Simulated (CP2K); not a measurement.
# Core excitations of ethylene sulfite

Aim: the absorption lines of gas-phase ethylene sulfite (S L₂,₃ edge), atom by atom, and how they depend on functional, basis and the core-level correction.

Main program and level: CP2K 2026.2; linear-response TDDFT with core-valence separation, all-electron GAPW.

**1. Starting point**

Bond lengths: O1–S2 1.498 Å, S2–O3 1.619 Å, O3–C4 1.423 Å, C4–C5 1.507 Å, S2–O6 1.618 Å, C5–O6 1.423 Å, C4–H7 1.096 Å, C4–H8 1.093 Å, C5–H9 1.096 Å, C5–H10 1.093 Å. Angles: O1–S2–O3 106.6°, O1–S2–O6 106.8°, O3–S2–O6 96.5°, S2–O3–C4 109.5°, O3–C4–C5 104.4°, O3–C4–H7 108.5°, O3–C4–H8 110.4°, C5–C4–H7 111.8°, C5–C4–H8 112.4°, H7–C4–H8 109.1°, C4–C5–O6 104.0°, C4–C5–H9 112.0°, C4–C5–H10 112.4°, O6–C5–H9 108.7°.

**2. Relaxing the start structure**

The start structure is a rough guess, built from the bonding pattern.

File run.inp:

```
&GLOBAL
  PROJECT mol
  RUN_TYPE GEO_OPT
  PRINT_LEVEL LOW
  PREFERRED_DIAG_LIBRARY SCALAPACK
&END GLOBAL
&MOTION
  &GEO_OPT
    OPTIMIZER BFGS
    MAX_ITER 60
    MAX_FORCE 6.0E-4
    MAX_DR 6.0E-3
    RMS_DR 3.0E-3
  &END GEO_OPT
&END MOTION
&FORCE_EVAL
  &DFT
    BASIS_SET_FILE_NAME BASIS_MOLOPT_UZH
    POTENTIAL_FILE_NAME POTENTIAL_UZH
    CHARGE 0
    &MGRID
      CUTOFF 320
      REL_CUTOFF 40
    &END MGRID
    &SCF
      EPS_SCF 1.0E-6
      MAX_SCF 60
    &END SCF
    &XC
      &XC_FUNCTIONAL PBE
      &END XC_FUNCTIONAL
    &END XC
  &END DFT
  &SUBSYS
    &CELL
      ABC 12 12 12
      PERIODIC XYZ
    &END CELL
    &TOPOLOGY
      &CENTER_COORDINATES
      &END CENTER_COORDINATES
    &END TOPOLOGY
    &COORD
      O     2.650500    0.145600   -0.284800
      S     1.441200   -0.532800   -0.851500
      O     0.639100   -1.172000    0.400600
      C    -0.673300   -0.624900    0.453600
      C    -0.518300    0.776600   -0.079400
      O     0.365500    0.629200   -1.184800
      H    -1.328700   -1.231900   -0.181500
      H    -1.052300   -0.641400    1.479000
      H    -0.054600    1.445700    0.654700
      H    -1.469200    1.206000   -0.405900
    &END COORD
    &KIND O
      BASIS_SET TZV2P-MOLOPT-PBE-GTH-q6
      POTENTIAL GTH-PBE-q6
    &END KIND
    &KIND S
      BASIS_SET TZV2P-MOLOPT-PBE-GTH-q6
      POTENTIAL GTH-PBE-q6
    &END KIND
    &KIND C
      BASIS_SET TZV2P-MOLOPT-PBE-GTH-q4
      POTENTIAL GTH-PBE-q4
    &END KIND
    &KIND H
      BASIS_SET TZV2P-MOLOPT-PBE-GTH-q1
      POTENTIAL GTH-PBE-q1
    &END KIND
  &END SUBSYS
&END FORCE_EVAL
```

Command:

```
$ OMP_NUM_THREADS=2 cp2k.psmp -i run.inp -o run.out
```

Numbers of over 12 decimals in the logs are rounded to 6 here.

Output:

```text
 [... set-up and first SCF ...]
    17 DIIS/Diag.  0.13E-05    1.5     0.00000057       -72.0042949938 -8.67E-13
  *** SCF run converged in    17 steps ***
  Electronic density on regular grids:        -35.9999999957        0.0000000043
  Core density on regular grids:               35.9999999980       -0.0000000020
  Total charge density on r-space grids:        0.0000000023
  Total charge density g-space grids:           0.0000000023
  Overlap energy of the core charge distribution:               1.23172e-06
[...]
Total charge density on r-space grids:        0.0000001026
  Total charge density g-space grids:           0.0000001026
  Overlap energy of the core charge distribution:               1.25291e-06
  Self energy of the core charge distribution:               -181.086584
  Core Hamiltonian energy:                                     51.371943
  Hartree energy:                                              75.431039
  Exchange-correlation energy:                                -17.730700
  Total energy:                                               -72.014300
 ENERGY| Total FORCE_EVAL ( QS ) energy [hartree]            -72.014300
```

Wall time 13 min (2 threads of Arm Neoverse V1, shared host); peak memory 1 GiB.

The optimisation converged. Bond lengths (Å): O1–S2 1.458, S2–O3 1.674, S2–O6 1.664, O3–C4 1.456, C4–C5 1.523, C5–O6 1.459, C–H 1.095 to 1.099.

**3. S L₂,₃ edge, PBEh(45%), aug-cc-pVDZ**

One atom of each bonding pattern is excited: S2 (bonded to 3 O).

File run.inp:

```
&GLOBAL
  PROJECT mol
  RUN_TYPE ENERGY
  PRINT_LEVEL LOW
  PREFERRED_DIAG_LIBRARY SCALAPACK
&END GLOBAL
&FORCE_EVAL
  &DFT
    BASIS_SET_FILE_NAME EMSL_BASIS_SETS
    POTENTIAL_FILE_NAME POTENTIAL
    AUTO_BASIS RI_XAS MEDIUM
    CHARGE 0
    &MGRID
      CUTOFF 300
      REL_CUTOFF 50
      NGRIDS 5
    &END MGRID
    &QS
      METHOD GAPW
    &END QS
    &POISSON
      PERIODIC NONE
      PSOLVER WAVELET
    &END POISSON
    &SCF
      SCF_GUESS ATOMIC
      EPS_SCF 1.0E-07
      MAX_SCF 60
    &END SCF
    &RELATIVISTIC
      METHOD ZORA
      ZORA_TYPE MP
      TRANSFORMATION ATOM
    &END RELATIVISTIC
    &XC
      &XC_FUNCTIONAL
        &HYB_GGA_XC_PBEH
          _BETA 0.45
        &END HYB_GGA_XC_PBEH
      &END XC_FUNCTIONAL
      &HF
        FRACTION 0.45
        &MEMORY
          MAX_MEMORY 3600
        &END MEMORY
      &END HF
    &END XC
    &XAS_TDP
      &DONOR_STATES
        DEFINE_EXCITED BY_INDEX
        ATOM_LIST 2
        STATE_TYPES 2p
        N_SEARCH 10
        LOCALIZE
      &END DONOR_STATES
      TAMM_DANCOFF T
      N_EXCITED 16
      EXCITATIONS RCS_SINGLET
      EXCITATIONS RCS_TRIPLET
      SOC
      GRID S 150 200
      &KERNEL
        RI_REGION 3
        &XC_FUNCTIONAL
          &HYB_GGA_XC_PBEH
            _BETA 0.45
          &END HYB_GGA_XC_PBEH
        &END XC_FUNCTIONAL
        &EXACT_EXCHANGE
          FRACTION 0.45
        &END EXACT_EXCHANGE
      &END KERNEL
    &END XAS_TDP
    &LOCALIZE
    &END LOCALIZE
  &END DFT
  &SUBSYS
    &CELL
      ABC 13 13 13
      PERIODIC NONE
    &END CELL
    &TOPOLOGY
      &CENTER_COORDINATES
      &END CENTER_COORDINATES
    &END TOPOLOGY
    &COORD
      O     2.541262   -0.002134   -0.369723
      S     1.403648   -0.674344   -0.985846
      O     0.494504   -1.337434    0.253311
      C    -0.668349   -0.530255    0.593560
      C    -0.470360    0.801688   -0.118477
      O     0.226127    0.443840   -1.349163
      H    -1.565294   -1.058823    0.242420
      H    -0.697669   -0.423432    1.685114
      H     0.146645    1.501235    0.462469
      H    -1.410515    1.279660   -0.413664
    &END COORD
    &KIND O
      BASIS_SET aug-cc-pVDZ
      POTENTIAL ALL
    &END KIND
    &KIND S
      BASIS_SET aug-cc-pVDZ
      POTENTIAL ALL
    &END KIND
    &KIND C
      BASIS_SET aug-cc-pVDZ
      POTENTIAL ALL
    &END KIND
    &KIND H
      BASIS_SET aug-cc-pVDZ
      POTENTIAL ALL
    &END KIND
  &END SUBSYS
&END FORCE_EVAL
```

Output:

```text
[banner, memory and clock lines left out]
 [... set-up lines ...]
 [... banner ...]
 TOTAL NUMBERS AND MAXIMUM NUMBERS
  Total number of            - Atomic kinds:                                   4
                             - Atoms:                                         10
                             - Shell sets:                                    68
                             - Shells:                                        76
                             - Primitive Cartesian functions:                137
                             - Cartesian basis functions:                    190
                             - Spherical basis functions:                    178
  Maximum angular momentum of the orbital basis functions:                     2
 SCF PARAMETERS         Density guess:                                    ATOMIC
                        max_scf:                                              60
                        max_scf_history:                                       0
                        max_diis:                                              4
                        eps_scf:                                        1.00E-07
                        eps_scf_history:                                0.00E+00
                        eps_diis:                                       1.00E-01
                        eps_eigval:                                     1.00E-05
                        level_shift [a.u.]:                             0.000000
                        Mixing method:                           DIRECT_P_MIXING
                        No outer SCF
 Extrapolation method: initial_guess
 Number of electrons:                                                         56
 Number of occupied orbitals:                                                 28
 Number of molecular orbitals:                                                28
 Number of orbital functions:                                                178
 Number of independent orbital functions:                                    178
 SCF WAVEFUNCTION OPTIMIZATION
  Step     Update method      Time    Convergence         Total energy    Change
     1 P_Mix/Diag. 0.40E+00   17.5     0.52819748      -705.4208454836 -7.05E+02
     2 P_Mix/Diag. 0.40E+00    3.2     0.26950272      -704.5875312802  8.33E-01
     3 P_Mix/Diag. 0.40E+00    3.0     0.16379097      -704.2066776657  3.81E-01
     4 P_Mix/Diag. 0.40E+00    3.0     0.09998314      -704.0235713811  1.83E-01
     5 DIIS/Diag.  0.60E-02    2.9     0.06215356      -703.9305512801  9.30E-02
     6 DIIS/Diag.  0.43E-02    3.0     0.00076643      -703.8158932716  1.15E-01
     7 DIIS/Diag.  0.37E-02    2.9     0.00120225      -703.8159095583 -1.63E-05
     8 DIIS/Diag.  0.27E-02    2.9     0.00600565      -703.8159547404 -4.52E-05
     9 DIIS/Diag.  0.75E-03    2.9     0.00058156      -703.8160031792 -4.84E-05
    10 DIIS/Diag.  0.32E-03    3.0     0.00022042      -703.8160053348 -2.16E-06
    11 DIIS/Diag.  0.88E-04    3.0     0.00003313      -703.8160053986 -6.38E-08
    12 DIIS/Diag.  0.69E-04    3.0     0.00002221      -703.8160054016 -2.93E-09
    13 DIIS/Diag.  0.16E-04    3.0     0.00001208      -703.8160054046 -3.02E-09
    14 DIIS/Diag.  0.29E-05    3.1     0.00000187      -703.8160054049 -3.46E-10
    15 DIIS/Diag.  0.23E-05    3.0     0.00000124      -703.8160054050 -1.44E-11
    16 DIIS/Diag.  0.23E-05    3.1     0.00000081      -703.8160054050 -6.82E-12
    17 DIIS/Diag.  0.50E-06    3.2     0.00000034      -703.8160054050 -2.27E-12
    18 DIIS/Diag.  0.58E-06    3.4     0.00000018      -703.8160054050 -1.14E-13
    19 DIIS/Diag.  0.12E-06    3.2     0.00000007      -703.8160054050  0.00E+00
  *** SCF run converged in    19 steps ***
  Electronic density on regular grids:        -39.8170371286       16.1829628714
  Core density on regular grids:               56.0000000000       -0.0000000000
  Hard and soft densities (Lebedev):         -179.1327315350     -162.9497683473
  Total Rho_soft + Rho1_hard - Rho1_soft      -56.0000003163
  Total charge density (r-space):              -0.0000003163
  Total Rho_soft + Rho0_soft (g-space):        -0.0000002286
  Overlap energy of the core charge distribution:               3.7139e-06
  Self energy of the core charge distribution:               -454.541242
  Core Hamiltonian energy:                                   -262.186312
  Hartree energy:                                             135.066383
  Exchange-correlation energy:                                -12.408509
  Hartree-Fock Exchange energy:                               -27.668693
  GAPW| Exc from hard and soft atomic rho1:                   -23.320348
  GAPW| local Eh = 1 center integrals:                        -58.757288
  Total energy:                                              -703.816005
  !===========================================================================!
  !                              XAS TDP                                      !
  !    Starting TDDFPT driven X-rays absorption spectroscopy calculations     !
  !===========================================================================!
  # Create and initialize the XAS_TDP environment
 LOCALIZE| The spread relative to a set of orbitals is computed
 LOCALIZE| Orbitals to be localized: Those with index between          1 and       10
 LOCALIZE| Spread defined by the Berry phase operator
 LOCALIZE| Optimal unitary transformation generated by Jacobi algorithm
  XAS_TDP| Reference calculation: Restricted Closed-Shell Kohn-Sham
  XAS_TDP| Tamm-Dancoff Approximation (TDA): On
  XAS_TDP| Transition Dipole Representation: VELOCITY
  XAS_TDP| EPS_PGF_XAS: 1.0E-05 (= EPS_PGF_ORB)
  XAS_TDP| EPS_FILTER: 1.0E-10
  XAS_TDP| Radial Grid(s) Info: Kind,  na,  nr
                                   S, 150, 200
  XAS_TDP| RI Region's Radius:  3.00 Ang
  XAS_TDP| XC Kernel Functional(s) used for the kernel:
 [... set-up lines ...]
  XAS_TDP| Exact Exchange Kernel: Yes
  EXACT_EXCHANGE| Scale: 0.450
  EXACT_EXCHANGE| Potential : Coulomb
  EXACT_EXCHANGE| EPS_SCREENING: 1.0E-08
  XAS_TDP| Overlap matrix occupation:  1.00
  # Localizing core orbitals for better identification
    Spread Functional     sum_in -w_i ln(|z_in|^2)    sum_in w_i(1-|z_in|^2)
                          sum_in w_i(1-|z_in|^2)/n
    Initial Spread (Berry) :                 2.0248216371        2.0157420742
                                             0.2015742074
    Localization by iterative Jacobi rotation
    Localization  for spin   1 converged in   2252 iterations
    Spread Functional     sum_in -w_i ln(|z_in|^2)    sum_in w_i(1-|z_in|^2)
                          sum_in w_i(1-|z_in|^2)/n
    Total Spread (Berry) :                   1.1632622396        1.1612317633
                                             0.1161231763
  # Diagonalize localized MOs wrt the KS matrix in the subspace of each excited
    atom for better donor state identification.
  # Assign the relevant subset of the   10  lowest energy MOs to excited atoms
                    Associated    Associated        Distance to   MO spread (Ang^2)
  Spin  MO index    atom index     atom kind    MO center (Ang)   -w_i ln(|z_ij|^2)
     1         1             2             S          4.460E-06           3.551E-03
     1         7             2             S          3.898E-03           7.613E-02
     1         8             2             S          1.131E-04           6.808E-02
     1         9             2             S          9.533E-04           6.816E-02
     1        10             2             S          3.424E-03           6.796E-02
  # Integrating the xc kernel on the atomic grids ...
      Excited atom, natoms in RI_REGION:
                 2                    7
  # Computing the RI 3-center Coulomb integrals ...
  # Computing the RI 3-center Exchange integrals for batch    1(/   1) of 1 atoms of kind: S
  # Start of calculations for donor state of type 2p for atom   2 of kind S
    The following localized MO(s) have been associated with the donor state(s)
    based on the overlap with the components of a minimal STO basis:
                                             Spin   MO index     overlap(sum)
                                                1          8          1.57280
                                                1          9          1.42895
                                                1         10          1.24759
    The next best overlap for spin 1 is 0.01571 for MO with index    7
    Mulliken population analysis retricted to the associated MO(s) yields:
                                                  Spin  MO index     charge
                                                     1         8      1.000
                                                     1         9      1.001
                                                     1        10      1.000
    Calculations done:
    First singlet XAS excitation energy (eV):                166.635805
    First triplet XAS excitation energy (eV):                166.217442
    First SOC XAS excitation energy (eV):                    165.906546
  !===========================================================================!
  !     End of TDDFPT driven X-rays absorption spectroscopy calculations      !
  !===========================================================================!
 ENERGY| Total FORCE_EVAL ( QS ) energy [hartree]           -703.816005
```

Elapsed: 83 s, on 2 threads; peak memory 1.8 GiB.

178 basis functions. The leading line of an atom is its first one with 35 % of the strongest within 2.5 eV of its lowest line over the strength cut. The first lines with a strength over 0.0003, states within 0.01 eV together:

```csv
atom,energy (eV),states,"strength, one atom"
S2 (bonded to 3 O),166.22,2,0.0010
,166.55,1,0.0009
,167.26,1,0.0005
,167.29,1,0.0005
,167.68,1,0.0022
,167.98,1,0.0007
,168.27,1,0.0037
```

Broadened with Gaussians of full width 0.5 eV, alike atoms added (oscillator strength per eV; rows of zeros left out):

```csv
E (eV),sum
166.00,0.001
166.25,0.003
166.50,0.002
166.75,0.001
167.00,0.001
167.25,0.002
167.50,0.004
167.75,0.005
168.00,0.006
168.25,0.008
168.50,0.005
168.75,0.002
169.00,0.003
169.25,0.008
169.50,0.015
169.75,0.018
170.00,0.011
170.25,0.004
170.50,0.006
170.75,0.017
171.00,0.020
171.25,0.010
171.50,0.006
171.75,0.006
172.00,0.004
172.25,0.003
172.50,0.003
172.75,0.004
173.00,0.004
173.25,0.003
173.50,0.003
173.75,0.004
174.00,0.004
174.25,0.002
174.50,0.001
174.75,0.002
```

**4. GW2X correction, S L₂,₃ edge**

Changed: GW2X switched on. The orbitals of the earlier run with this functional and basis are copied in, so most of the SCF is skipped.

Edit run.inp of step 3 so:

```diff
@@ -25,3 +25,3 @@
     &SCF
-      SCF_GUESS ATOMIC
+      SCF_GUESS RESTART
       EPS_SCF 1.0E-07
@@ -72,2 +72,4 @@
       &END KERNEL
+      &GW2X
+      &END GW2X
     &END XAS_TDP
```

Output:

```text
 [... SCF ...]
 Total energy:                                              -703.816005
 [...]
  # Start of calculations for donor state of type 2p for atom   2 of kind S
    The following localized MO(s) have been associated with the donor state(s)
    based on the overlap with the components of a minimal STO basis:
                                             Spin   MO index     overlap(sum)
                                                1          8          1.57280
                                                1          9          1.42895
                                                1         10          1.24759
    The next best overlap for spin 1 is 0.01571 for MO with index    7
    Mulliken population analysis retricted to the associated MO(s) yields:
                                                  Spin  MO index     charge
                                                     1         8      1.000
                                                     1         9      1.001
                                                     1        10      1.000
    - GW2X correction for donor MO with spin  1 and MO index    8:
                             iteration                convergence (eV)
                                     1                        9.010046
                                     2                        0.619482
                                     3                        0.010717
                                     4                        0.000001
      Final GW2X shift for this donor MO (eV):   3.567974
    - GW2X correction for donor MO with spin  1 and MO index    9:
                             iteration                convergence (eV)
[...]
Final GW2X shift for this donor MO (eV):   3.555538
    - GW2X correction for donor MO with spin  1 and MO index   10:
                             iteration                convergence (eV)
[...]
3                        0.139934
                                     4                        0.000062
      Final GW2X shift for this donor MO (eV):   3.615382
    Calculations done:
    First singlet XAS excitation energy (eV):                170.251175
    First triplet XAS excitation energy (eV):                169.785254
    First SOC XAS excitation energy (eV):                    169.483664
    Ionization potentials for XPS (GW2X + SOC):              176.911475
                                                             175.801524
                                                             175.733448
  !===========================================================================!
  !     End of TDDFPT driven X-rays absorption spectroscopy calculations      !
  !===========================================================================!
 ENERGY| Total FORCE_EVAL ( QS ) energy [hartree]           -701.904441
```

Elapsed: 30 s, on 2 threads; peak memory 1.9 GiB.

The closing ENERGY line (-701.904 Ha) differs from the SCF total energy (-703.816 Ha); it is printed after the GW2X step and isn't used here.

The lowest line over the strength cut lies at 169.80 eV, against 166.22 eV (PBEh(45%), aug-cc-pVDZ).

Core ionisation energies at this level: S2 175.73/175.80/176.91 eV; the 2p½ level lies 1.14 eV above the 2p3/2 pair.

(Part 1 of 2 ends here.)

[Banner, clock and machine lines of the logs are left out without a mark of their own.]

[Logs are printed without paths, hosts, clocks, repeated set-up lines and the standing remarks that a program may print on its own settings, such as how far it seeks lower states.]

[Hosts, paths, dates, database ids (printed as entryN), source tags and the programs' standing remarks are cut or masked in the printed files.]
